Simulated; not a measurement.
# Calculated records

```json
{"subject": "Lattice dynamics of (NaCl)1(CaS)2 [001] superlattice, started as rocksalt type", "lattice_ang": [[2.7675, 2.7675, 0.0], [-2.7675, 2.7675, 0.0], [2.7675, -0.0, 8.3286]], "atoms": [["Ca", 0.3317, 0.6683, 0.3365], ["Ca", 0.6683, 0.3317, 0.6635], ["Cl", 0.5, 0.5, 0.0], ["Na", 1.0, 0.0, 0.0], ["S", 0.8343, 0.1657, 0.3313], ["S", 0.1657, 0.8343, 0.6687]], "method": "DFT LDA, scalar-relativistic, plane waves, PAW", "program": "unnamed code", "settings_of_one_run": "cutoff 420 eV, 8×8×8 k-mesh, fixed occupations", "cost": "4 runs, 29 min in all on 4 threads of Arm Neoverse V1, shared host (the runs of this entry)", "notes": "The structure was built from a prototype and need not be the compound’s stable phase. The program’s warnings: symmetry narrowed by fft grid. The starting cell was built on a prototype and not taken from a measurement, so the phase need not exist. With the macroscopic field of the longitudinal modes the top of the zone-centre spectrum lies at 349 cm⁻¹, against 253 cm⁻¹ without it. These are harmonic frequencies at zero temperature: anharmonic shifts, linewidths and thermal expansion are left out.", "results": {"space_group_after_relaxation_within_0p01_a": "I4/mmm", "volume_per_atom": "21.3 Å³", "gap_on_the_k_mesh": "2.38 eV", "highest_optical_mode_at_the_zone_centre_no_lo_to_term": "253 cm⁻¹", "top_of_the_zone_centre_spectrum_with_the_field": "349 cm⁻¹", "lowest_optical_zone_centre_mode": "85.8 cm⁻¹", "mean_high_frequency_dielectric_constant": "4.37", "mean_static_dielectric_constant": "9.27", "largest_born_charge_third_of_the_trace": "2.29 e", "imaginary_modes_at_gamma_the_only_wavevector_solved": "none"}}
```

[Logs are printed without paths, hosts, clocks, repeated set-up lines and the standing remarks that a program may print on its own settings, such as how far it seeks lower states.]

[Hosts, paths, dates, database ids (printed as entryN), source tags and the programs' standing remarks are cut or masked in the printed files.]
